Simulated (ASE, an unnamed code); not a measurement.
**What do other settings change for SiC(111) slab, H on both faces (150 atoms)?**

The cell holds 150 atoms: 50 Si, 50 C and 50 H. Its edges and angles: a = 15.415 Å, b = 15.415 Å, c = 15.717 Å, α = 90.0°, β = 90.0°, γ = 60.0°. It derives from SiC (zinc-blende). Zinc-blende SiC (a = 4.36 Å), (111) slab of 4 atomic planes, 5 x 5 surface cells, H on the broken bonds of both faces, 10 Å of vacuum; displaced by a Gaussian of 0.02 Å. Regions: slab, 100 atoms (50 Si and 50 C); hydrogen, 50 atoms (50 H). Vacuum lies along c.

Geometry: as in the input.

Reference run: Kohn-Sham DFT, PBE+D4, PAW (set soft_2), plane waves (unnamed code), cutoff 420 eV, Γ point, fixed occupations.

```
r.m.s. force component : 0.7187 eV/Å
SCF cycles             : 8
time                   : 11 s on 8 threads of Intel Xeon 6975P-C (Granite Rapids), shared host
```

Variants, in no order:
A. exchange-correlation on the plain grid
B. looser SCF threshold
C. truncated density matrix

**Question.** Rank the variants by how far their forces lie from the reference's, least first.

B, A, C.

| variant | Δ force, r.m.s. (meV/Å) | share of r.m.s. force (%) |
| --- | --- | --- |
| B. looser SCF threshold | 0.141 | 0.0196 |
| A. exchange-correlation on the plain grid | 0.559 | 0.0778 |
| C. truncated density matrix | 3.24 | 0.450 |

[Logs are printed without paths, hosts, clocks, repeated set-up lines and the standing remarks that a program may print on its own settings, such as how far it seeks lower states.]

[Hosts, paths, dates, database ids (printed as entryN), source tags and the programs' standing remarks are cut or masked in the printed files.]
